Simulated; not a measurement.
## linear Pb chain under tension and compression

Wanted: energy, moment and open channels of the linear Pb chain from 12 % compression to 30 % stretch.

Method: DFT PBE, plane waves, PAW; relaxation of a chain's period, in the first sound run; inputs show where later runs differ.

### Step 1. The starting structure

The cell holds 1 atom: 1 Pb. Its edges and angles: a = 7.500 Å, b = 7.500 Å, c = 2.716 Å, α = 90.0°, β = 90.0°, γ = 90.0°. Vacuum lies along a and b. The structure's axis is c.

### Step 2. Relaxing the period

Band widths follow the bond lengths, so the chain is relaxed first. The atoms and the third cell vector are free; the box across stays fixed as vacuum. Moments are seeded so that a magnetic state can form if it lies lower. A Fermi-Dirac smearing is set since the result may be a metal. The pressure printed is a third of the stress's trace over the whole box, vacuum included; only the stress along the axis is relaxed.

Contents of input.yaml:

```yaml
crystal:
  lattice:
    - [7.5, 0.0, 0.0]
    - [0.0, 7.5, 0.0]
    - [0.0, 0.0, 2.7156]
  atoms:
    - { symbol: Pb, position: [0.5, 0.5, 0.0], spin: 0.5 }
magnetization:
  spin_polarized: true
kpoints:
  mp_grid: { grid: [1, 1, 30] }
scf:
  occupations: { method: fermi_dirac, width: 0.05 }
hamiltonian:
  xc: pbe
relax:
  cell: { fix: [a, b, alpha, beta, gamma] }
  max_steps: 60
```

On the command line:

```console
$ dft run input.yaml --threads 4 --pin off --max-ram 8192MiB --backend cpu --events-out ev --progress --plain --runs-dir out
```

Numbers of over 12 decimals in the logs are rounded to 6 here.

Log:

```text
Engine: dft, aarch64-unknown-linux-gnu
Pseudopotentials: kind: paw
Pseudopotential: Pb, paw, valence charge 14, recommended cutoff 420 eV (normal), Pb.paw
Functional definition: PBE
  parameter kappa = 0.804
  parameter beta = 0.066725
  exchange = pbe_x(kappa = kappa, mu = beta*pi^2/3)
  correlation = pbe_c(beta = beta)
Crystal: 1 atoms, lattice volume = 152.752 Å³
Basis set: ecut = 420 eV, 3033 PW (Γ), exchange–correlation on 108×108×40 points (8 copies of the dense FFT grid, shifted against one another)
Bands: 12, of which v1, the nominal top of the filled ones, is band 7 counted from 1 (6 counted from 0)
Symmetry: 16 space group operations
Space group: P4/mmm (ITA 123), of the structure as read, at distance tolerance 5.3e-5 Å
Magnetic group: BNS 123.339 (UNI 999), of the structure as read, at distance tolerance 5.3e-5 Å
k-points: 16 of 30
Non-local potential: Pb, projectors of the file, l = 0: 2, l = 1: 2, l = 2: 2, l = 3: 2
PAW form: soft (Blöchl's): semilocal exchange-correlation on the pseudo side does not see the compensation charge
PAW one-centre angular grid: Pb, 590 points (default); XC on 64 Gauss nodes
Initial density: superposition of atomic densities (neutral atoms: chi_scale 0, normalization atom)
Starting moments: Σ|m| = 0.5 μB on 1 of 1 site
Initial wavefunctions: pseudopotential atomic-orbital guess
Functional: x = pbe(κ = 0.804, μ = 0.219515), c = pbe(β = 0.066725)
iter 1 solved again at ethr=9.64e-4 eV; its pass at ethr=3.10e-3 eV (dr2=1.35e-1 eV) is discarded
SCF iter   1: F=—  HF=-11905.022315 eV  |F-HF|=—  |Δ(HF+E_count)|=         —  Δρ=9.67e-3 (↑9.67e-3 ↓8.80e-3)  dr2=1.36e-1  dr2_m=1.03e-1  M=0.059 μB ∫|m|=0.059 μB  β_m=0.30  ethr=9.64e-4  ⟨swp⟩=1.2  Hψ=3400  notcnv=0
preconditioner: auto → none  [insulator: Δε(μ)=0.178 eV  Ē_g=7.135 eV  σ=0.050 eV  W_gap=0.51  n_scr=12 (ndim 8)  ℏωp=5.0 eV  f_vac=0.596  D(μ)=0.93/eV (n_scr^D=4)  ε∞_Penn≈1.5]
SCF iter   2: F=—  HF=-11905.000939 eV  |F-HF|=—  |Δ(HF+E_count)|=   2.14e-2  Δρ=6.67e-3 (↑6.67e-3 ↓6.22e-3)  dr2=4.97e-2  dr2_m=5.17e-2  M=0.048 μB ∫|m|=0.048 μB  β_m=0.30  ethr=9.64e-4  ⟨swp⟩=2.2  Hψ=472  notcnv=0
SCF iter   3: F=—  HF=-11904.990060 eV  |F-HF|=—  |Δ(HF+E_count)|=   1.09e-2  Δρ=4.46e-3 (↑4.20e-3 ↓4.46e-3)  dr2=8.03e-4  dr2_m=2.60e-2  M=0.040 μB ∫|m|=0.040 μB  β_m=0.30  ethr=3.55e-4  ⟨swp⟩=3.2  Hψ=786  notcnv=0
SCF iter   4: F=—  HF=-11904.993681 eV  |F-HF|=—  |Δ(HF+E_count)|=   3.62e-3  Δρ=3.12e-3 (↑3.00e-3 ↓3.12e-3)  dr2=1.67e-4  dr2_m=1.30e-2  M=0.033 μB ∫|m|=0.033 μB  β_m=0.30  ethr=5.73e-6  ⟨swp⟩=1.6  Hψ=449  notcnv=0
SCF iter   5: F=—  HF=-11904.995570 eV  |F-HF|=—  |Δ(HF+E_count)|=   1.89e-3  Δρ=2.18e-3 (↑2.15e-3 ↓2.18e-3)  dr2=1.59e-6  dr2_m=6.56e-3  M=0.027 μB ∫|m|=0.027 μB  β_m=0.30  ethr=1.20e-6  ⟨swp⟩=2.3  Hψ=564  notcnv=0
SCF iter   6: F=—  HF=-11904.996504 eV  |F-HF|=—  |Δ(HF+E_count)|=   9.34e-4  Δρ=1.54e-3 (↑1.54e-3 ↓1.54e-3)  dr2=5.79e-8  dr2_m=3.31e-3  M=0.022 μB ∫|m|=0.023 μB  β_m=0.30  ethr=1.13e-8  ⟨swp⟩=2.6  Hψ=652  notcnv=0
SCF iter   7: F=—  HF=-11904.996996 eV  |F-HF|=—  |Δ(HF+E_count)|=   4.92e-4  Δρ=1.09e-3 (↑1.09e-3 ↓1.09e-3)  dr2=2.23e-8  dr2_m=1.67e-3  M=0.019 μB ∫|m|=0.019 μB  β_m=0.30  ethr=4.13e-10  ⟨swp⟩=3.7  Hψ=828  notcnv=0
Mixer restart at iter 7: flushing history
spin-set hold released at iteration 7 (site moments contracting): the magnetisation degrees of freedom join the quasi-Newton model from the next iteration; the mixer history was flushed
SCF iter   8: F=—  HF=-11904.997259 eV  |F-HF|=—  |Δ(HF+E_count)|=   2.63e-4  Δρ=7.78e-4 (↑7.78e-4 ↓7.78e-4)  dr2=1.19e-8  dr2_m=8.47e-4  M=0.015 μB ∫|m|=0.015 μB  β_m=0.65  ethr=1.59e-10  ⟨swp⟩=3.2  Hψ=740  notcnv=0
SCF iter   9: F=—  HF=-11904.997586 eV  |F-HF|=—  |Δ(HF+E_count)|=   3.27e-4  Δρ=4.04e-5 (↑4.04e-5 ↓4.04e-5)  dr2=2.11e-10  dr2_m=2.28e-6  M=0.005 μB ∫|m|=0.005 μB  β_m=0.82  ethr=8.48e-11  ⟨swp⟩=3.9  Hψ=916  notcnv=0
SCF iter  10: F=—  HF=-11904.997594 eV  |F-HF|=—  |Δ(HF+E_count)|=   7.80e-6  Δρ=2.15e-5 (↑2.15e-5 ↓2.15e-5)  dr2=5.59e-11  dr2_m=6.46e-7  M=0.003 μB ∫|m|=0.003 μB  β_m=0.91  ethr=1.50e-12  ⟨swp⟩=5.3  Hψ=1270  notcnv=0
SCF iter  11: F=—  HF=-11904.997598 eV  |F-HF|=—  |Δ(HF+E_count)|=   4.35e-6  Δρ=7.83e-7 (↑7.83e-7 ↓6.09e-7)  dr2=5.23e-10  dr2_m=5.77e-10  M=0.000 μB ∫|m|=0.000 μB  β_m=0.96  ethr=1.00e-12  ⟨swp⟩=5.3  Hψ=1286  notcnv=0
SCF iter  12: F=-11904.997598 eV  HF=-11904.997598 eV  |F-HF|=5.49e-10  |Δ(HF+E_count)|=   2.51e-9  Δρ=3.37e-7 (↑2.85e-7 ↓3.37e-7)  dr2=6.15e-10  dr2_m=1.11e-11  M=0.000 μB ∫|m|=0.000 μB  ethr=1.00e-12  ⟨swp⟩=3.4  Hψ=980  notcnv=0
WARN: the starting moments were not kept: the SCF closed with an absolute magnetisation of 8.0e-6 μB, where they sum to 0.5 μB in size (1 site). That is at most 0.1 of that sum. Measured as dr2_m measures the in/out step, that magnetisation stands 3.7e-12 eV from none, at or under the dr2_threshold of 1.0e-7 eV: it is no larger than a step whose dr2_m would equal this threshold. The system may hold no moment; this SC [...]
SCF 1 converged in 12 iterations: F = -11904.997598 eV  dr2 = 6.15e-10
  greatest PAW one-centre occupation: 0.979 electrons in one spin orbital (limit 2), on the Pb atom at site 0 (counted from 0), in its partial waves of l = 2
relax step   1: F+E_penalty+E_count = -11904.99759809 eV  Δ(F+E_penalty+E_count) = +0.000e0 eV  max|allowed force component| = 0.000e0 eV/Å  Δτ_max = 0.0000 Å  P = +1.337 GPa  Ω = 152.752 Å³  fix = [a, b, alpha, beta, gamma]  reactions: a +0.290, b +0.290 GPa  (12 SCF iters, dr2 threshold 1.00e-7 eV, accepted)
Crystal: 1 atoms, lattice volume = 160.199 Å³
Basis set: ecut = 420 eV, 3145 PW (Γ), exchange–correlation on 108×108×40 points (8 copies of the dense FFT grid, shifted against one another)
Initial density: handed on by an earlier stage of this run
Starting moments: Σ|m| = 0.5 μB on 1 of 1 site; this step starts from the density that it was given
Initial wavefunctions: those handed on with the density
iter 1 solved again at ethr=1.75e-5 eV; its pass at ethr=3.10e-3 eV (dr2=2.45e-3 eV) is discarded
SCF iter   1: F=—  HF=-11905.079593 eV  |F-HF|=—  |Δ(HF+E_count)|=         —  Δρ=6.10e-4 (↑6.10e-4 ↓5.77e-4)  dr2=2.60e-3  dr2_m=1.39e-4  M=-0.008 μB ∫|m|=0.008 μB  β_m=0.30  ethr=1.75e-5  ⟨swp⟩=1.8  Hψ=3478  notcnv=0
preconditioner: auto → none  [insulator: Δε(μ)=0.215 eV  Ē_g=17.741 eV  σ=0.050 eV  W_gap=0.67  n_scr=12 (ndim 8)  ℏωp=11.0 eV  f_vac=0.623  D(μ)=1.34/eV (n_scr^D=8)  ε∞_Penn≈1.4]
[...]
iter 5 did not close the SCF: its close was put off for a magnetic moment that had not settled (scf_convergence_deferred on its scf_iter line)
SCF iter   5: F=-11905.084600 eV  HF=-11905.084600 eV  |F-HF|=4.90e-8  |Δ(HF+E_count)|=   1.58e-7  Δρ=4.30e-6 (↑3.72e-6 ↓4.30e-6)  dr2=9.86e-8  dr2_m=7.11e-9  M=-0.000 μB ∫|m|=0.000 μB  β_m=0.79  ethr=7.14e-10  ⟨swp⟩=4.3  Hψ=1209  notcnv=0
iter 6 did not close the SCF: its close was put off for a magnetic moment that had not settled (scf_convergence_deferred on its scf_iter line)
SCF iter   6: F=-11905.084600 eV  HF=-11905.084600 eV  |F-HF|=4.17e-9  |Δ(HF+E_count)|=   1.94e-9  Δρ=1.64e-6 (↑1.17e-6 ↓1.64e-6)  dr2=4.89e-9  dr2_m=2.42e-9  M=-0.000 μB ∫|m|=0.000 μB  β_m=0.89  ethr=7.05e-10  ⟨swp⟩=2.0  Hψ=1293  notcnv=0
iter 7 did not close the SCF: its close was put off for a magnetic moment that had not settled (scf_convergence_deferred on its scf_iter line)
SCF iter   7: F=-11905.084600 eV  HF=-11905.084600 eV  |F-HF|=7.89e-10  |Δ(HF+E_count)|=   1.09e-8  Δρ=5.19e-7 (↑5.19e-7 ↓5.11e-7)  dr2=1.33e-10  dr2_m=3.65e-10  M=-0.000 μB ∫|m|=0.000 μB  β_m=0.95  ethr=3.50e-11  ⟨swp⟩=1.8  Hψ=1140  notcnv=0
SCF iter   8: F=-11905.084600 eV  HF=-11905.084600 eV  |F-HF|=1.64e-11  |Δ(HF+E_count)|=   1.85e-9  Δρ=7.19e-8 (↑6.05e-8 ↓7.19e-8)  dr2=2.39e-12  dr2_m=6.01e-12  M=-0.000 μB ∫|m|=0.000 μB  ethr=1.00e-12  ⟨swp⟩=1.0  Hψ=1171  notcnv=0
the starting moments were not kept: the SCF closed with an absolute magnetisation of 9.3e-6 μB, where they sum to 0.5 μB in size (1 site). That is at most 0.1 of that sum. Measured as dr2_m measures the in/out step, that magnetisation stands 8.3e-12 eV from none, at or under the dr2_threshold of 1.0e-7 eV: it is no larger than a step whose dr2_m would equal this threshold.
SCF 3 converged in 8 iterations: F = -11905.084600 eV  dr2 = 2.39e-12
relax step   3: F+E_penalty+E_count = -11905.08460008 eV  Δ(F+E_penalty+E_count) = -5.375e-3 eV  max|allowed force component| = 0.000e0 eV/Å  Δτ_max = 0.0000 Å  P = +0.311 GPa  Ω = 161.922 Å³  energy of the carried Pulay correction = -2.682e-4 eV  fix = [a, b, alpha, beta, gamma]  reactions: a +0.283, b +0.283 GPa  (8 SCF iters, dr2 threshold 1.00e-7 eV, accepted)
[...]
relax step   4: F+E_penalty+E_count = -11905.08720929 eV  Δ(F+E_penalty+E_count) = -2.609e-3 eV  max|allowed force component| = 0.000e0 eV/Å  Δτ_max = 0.0000 Å  P = +0.186 GPa  Ω = 164.197 Å³  energy of the carried Pulay correction = -3.313e-4 eV  fix = [a, b, alpha, beta, gamma]  reactions: a +0.277, b +0.277 GPa  (8 SCF iters, dr2 threshold 1.00e-7 eV, accepted)
Initial wavefunctions: pseudopotential atomic-orbital guess (no wavefunctions were taken with the density)
iter 1 solved again at ethr=4.55e-7 eV; its pass at ethr=3.10e-3 eV (dr2=6.36e-5 eV) is discarded
SCF iter   1: F=—  HF=-11905.087482 eV  |F-HF|=—  |Δ(HF+E_count)|=         —  Δρ=2.06e-5 (↑2.06e-5 ↓2.06e-5)  dr2=5.03e-7  dr2_m=1.70e-12  M=-0.000 μB ∫|m|=0.000 μB  β_m=0.30  ethr=4.55e-7  ⟨swp⟩=3.1  Hψ=3816  notcnv=0
preconditioner: auto → none  [insulator: Δε(μ)=0.245 eV  Ē_g=17.510 eV  σ=0.050 eV  W_gap=0.78  n_scr=12 (ndim 8)  ℏωp=10.8 eV  f_vac=0.620  D(μ)=1.39/eV (n_scr^D=8)  ε∞_Penn≈1.4]
SCF iter   2: F=—  HF=-11905.087483 eV  |F-HF|=—  |Δ(HF+E_count)|=   1.01e-6  Δρ=1.38e-5 (↑1.38e-5 ↓1.38e-5)  dr2=1.95e-7  dr2_m=1.23e-12  M=-0.000 μB ∫|m|=0.000 μB  β_m=0.53  ethr=3.59e-9  ⟨swp⟩=2.6  Hψ=627  notcnv=0
SCF iter   3: F=—  HF=-11905.087487 eV  |F-HF|=—  |Δ(HF+E_count)|=   4.42e-6  Δρ=2.44e-6 (↑2.44e-6 ↓2.44e-6)  dr2=5.77e-9  dr2_m=3.12e-13  M=-0.000 μB ∫|m|=0.000 μB  β_m=0.56  ethr=1.40e-9  ⟨swp⟩=3.0  Hψ=622  notcnv=0
SCF iter   4: F=—  HF=-11905.087488 eV  |F-HF|=—  |Δ(HF+E_count)|=   8.81e-7  Δρ=2.98e-7 (↑2.94e-7 ↓2.98e-7)  dr2=1.69e-10  dr2_m=1.12e-13  M=-0.000 μB ∫|m|=0.000 μB  β_m=0.63  ethr=4.12e-11  ⟨swp⟩=3.0  Hψ=674  notcnv=0
SCF iter   5: F=—  HF=-11905.087495 eV  |F-HF|=—  |Δ(HF+E_count)|=   7.25e-6  Δρ=6.24e-8 (↑6.10e-8 ↓6.24e-8)  dr2=1.75e-11  dr2_m=4.28e-14  M=-0.000 μB ∫|m|=0.000 μB  β_m=0.66  ethr=1.21e-12  ⟨swp⟩=3.8  Hψ=740  notcnv=0
SCF iter   6: F=-11905.087495 eV  HF=-11905.087495 eV  |F-HF|=4.91e-11  |Δ(HF+E_count)|=  5.20e-10  Δρ=1.71e-8 (↑1.66e-8 ↓1.71e-8)  dr2=1.53e-12  dr2_m=1.77e-14  M=-0.000 μB ∫|m|=0.000 μB  ethr=1.00e-12  ⟨swp⟩=5.3  Hψ=1298  notcnv=0
the starting moments were not kept: the SCF closed with an absolute magnetisation of 5.6e-7 μB, where they sum to 0.5 μB in size (1 site). That is at most 0.1 of that sum. Measured as dr2_m measures the in/out step, that magnetisation stands 1.8e-14 eV from none, at or under the dr2_threshold of 1.0e-11 eV: it is no larger than a step whose dr2_m would equal this threshold.
SCF 5 converged in 6 iterations: F = -11905.087495 eV  dr2 = 1.53e-12
relax step   5: F+E_penalty+E_count = -11905.08749513 eV  Δ(F+E_penalty+E_count) = -2.858e-4 eV  max|allowed force component| = 0.000e0 eV/Å  Δτ_max = 0.0000 Å  P = +0.186 GPa  Ω = 164.197 Å³  fix = [a, b, alpha, beta, gamma]  reactions: a +0.277, b +0.277 GPa  stress off target by 2.90e-3 GPa on what of the cell is left free  SCF on the basis re-selected at this cell (its energy is not comparable with the rows above)  (6 SCF iters)
basis re-selected at this cell: Δ(F+E_penalty+E_count) = -2.858e-4 eV, ΔP = +0.000 GPa vs the last step (what re-selecting the basis moved, of the pressure what is left beyond the Pulay correction that the steps carried, after the strain that the cell walked since its last selection, with what the two solves' SCF thresholds leave and, on support functions, any second-order correction that the steps lacked; it is no measure of the basis error at this ecutwfc). This SCF's stress stands 2.90e-3 GPa from its target on what of the cell is left free (relax.cell.stress_tol is 5.00e-2 GPa) and its largest allowed force component is 0.00e0 eV/Å (relax.f_tol is 1.00e-2 eV/Å): [rest of the remark cut]
SCF converged after 6 iterations
Magnetization: -0.0000 μB (7.0000 up, 7.0000 down)
Absolute magnetization: 0.0000 μB (∫|ρ↑−ρ↓|, with the PAW one-centre terms)
Spin contamination: 0.0000 ħ² per cell (⟨S²⟩ above its minimum at these occupations)
Per-site moments (μB) at R_I (Å): [(-1.641340242393935e-7, 1.204115)]
Free energy (F): -11905.087495 eV
Harris-Foulkes:  -11905.087495 eV  (|F-HF|=4.91e-11)
Internal energy: -11905.075672 eV  (E = F + TS)
E sigma→0 (E₀):  -11905.081584 eV
Entropy (-TS):   -0.011823 eV (-11.823 meV/atom)
Fermi energy:    -1.293028 eV
--- Per-component energies (eV) ---
  E_band       = -203.963844
  E_kinetic    = 288.437205
  E_local      = -2525.919901  (includes V_loc(G=0)·N_el)
  E_nonlocal   = 349.482322
  E_hartree    = 1074.962934
  E_xc         = -219.146753
  E_vxc        = -130.238161  (∫ρ·V_xc dr)
  E_paw        = -10406.067035  (= ΣΔE_a)
  E_vpaw       = -335.651219  (= ΣTr[D̂ρ^β])
  E_aug_tail   = 0.000048  (compensation charges beyond the density's cutoff)
  E_ewald      = -466.824492
  E_smearing   = -0.011823  (= −TS)
  E_closure    = -0.000000  (closes the sum)
  Σ components = -11905.087495   (vs F -11905.087495, Δ=0.00e0)
--- Forces (eV/Å), atoms counted from 1 ---
  atom   1  Pb    -0.00000000     0.00000000     0.00000000
  max |Σ_I F_I| component: 3.16e-29 eV/Å
--- Stress (GPa, compression-positive) ---
        0.277297      -0.000000       0.000000
       -0.000000       0.277297      -0.000000
        0.000000      -0.000000       0.002905
  P = ⅓ Tr σ = 0.1858 GPa (1.858 kbar)
--- Relaxed structure (4 steps of the walk, 4 accepted, 1 SCFs on fresh bases) ---
  F+E_penalty+E_count = -11905.08749513 eV   max|allowed force component| = 0.000e0 eV/Å   (the final SCF, on the basis selected at the relaxed cell)
  cell:  # Å, volume = 164.1975 Å³
    - [7.5, 0, 0]
    - [0, 7.5, 0]
    - [0, 0, 2.919066]
  atoms:
    - { symbol: Pb, position: [0.5, 0.5, 0.0] }
```

Run time: 9.1 s. Hardware: 4 threads of Arm Neoverse V2, shared host; peak memory 0.4 GiB.

Relaxation path:

```
step  energy less that of the first step (eV)  largest force component (eV/Å)  pressure (GPa)  volume (Å³)
   1                                   0.0000                          0.0000            1.34       152.75
   2                                  -0.0816                          0.0000            0.41       160.20
   3                                  -0.0870                          0.0000            0.31       161.92
   4                                  -0.0896                          0.0000            0.19       164.20
  5*                                  -0.0899                          0.0000            0.19       164.20
```

Relaxation steps marked * repeat the geometry before them on a plane-wave basis chosen anew for their cell, so energy and pressure can jump there.

```
cell as run  before  after  change
      c (Å)   2.716  2.919  +7.5 %
```

The relaxed structure:

```cif
data_structure
_symmetry_space_group_name_H-M 'P 1'
_symmetry_Int_Tables_number 1
_cell_length_a 7.5000
_cell_length_b 7.5000
_cell_length_c 2.9191
_cell_angle_alpha 90.000
_cell_angle_beta 90.000
_cell_angle_gamma 90.000
_cell_volume 164.20
loop_
_atom_site_label
_atom_site_type_symbol
_atom_site_fract_x
_atom_site_fract_y
_atom_site_fract_z
_atom_site_occupancy
Pb1 Pb 0.50000 0.50000 0.00000 1
```

This step gave:

```yaml
energy_at_zero_smearing: -11905.0816 eV
cell_length_along_the_wire: 2.919 Å
```

The cell's length comes to 2.919 Å with no moment.

(Part 1 of 3 ends here.)

[Logs are printed without paths, hosts, clocks, repeated set-up lines and the standing remarks that a program may print on its own settings, such as how far it seeks lower states.]

[Hosts, paths, dates, database ids (printed as entryN), source tags and the programs' standing remarks are cut or masked in the printed files.]
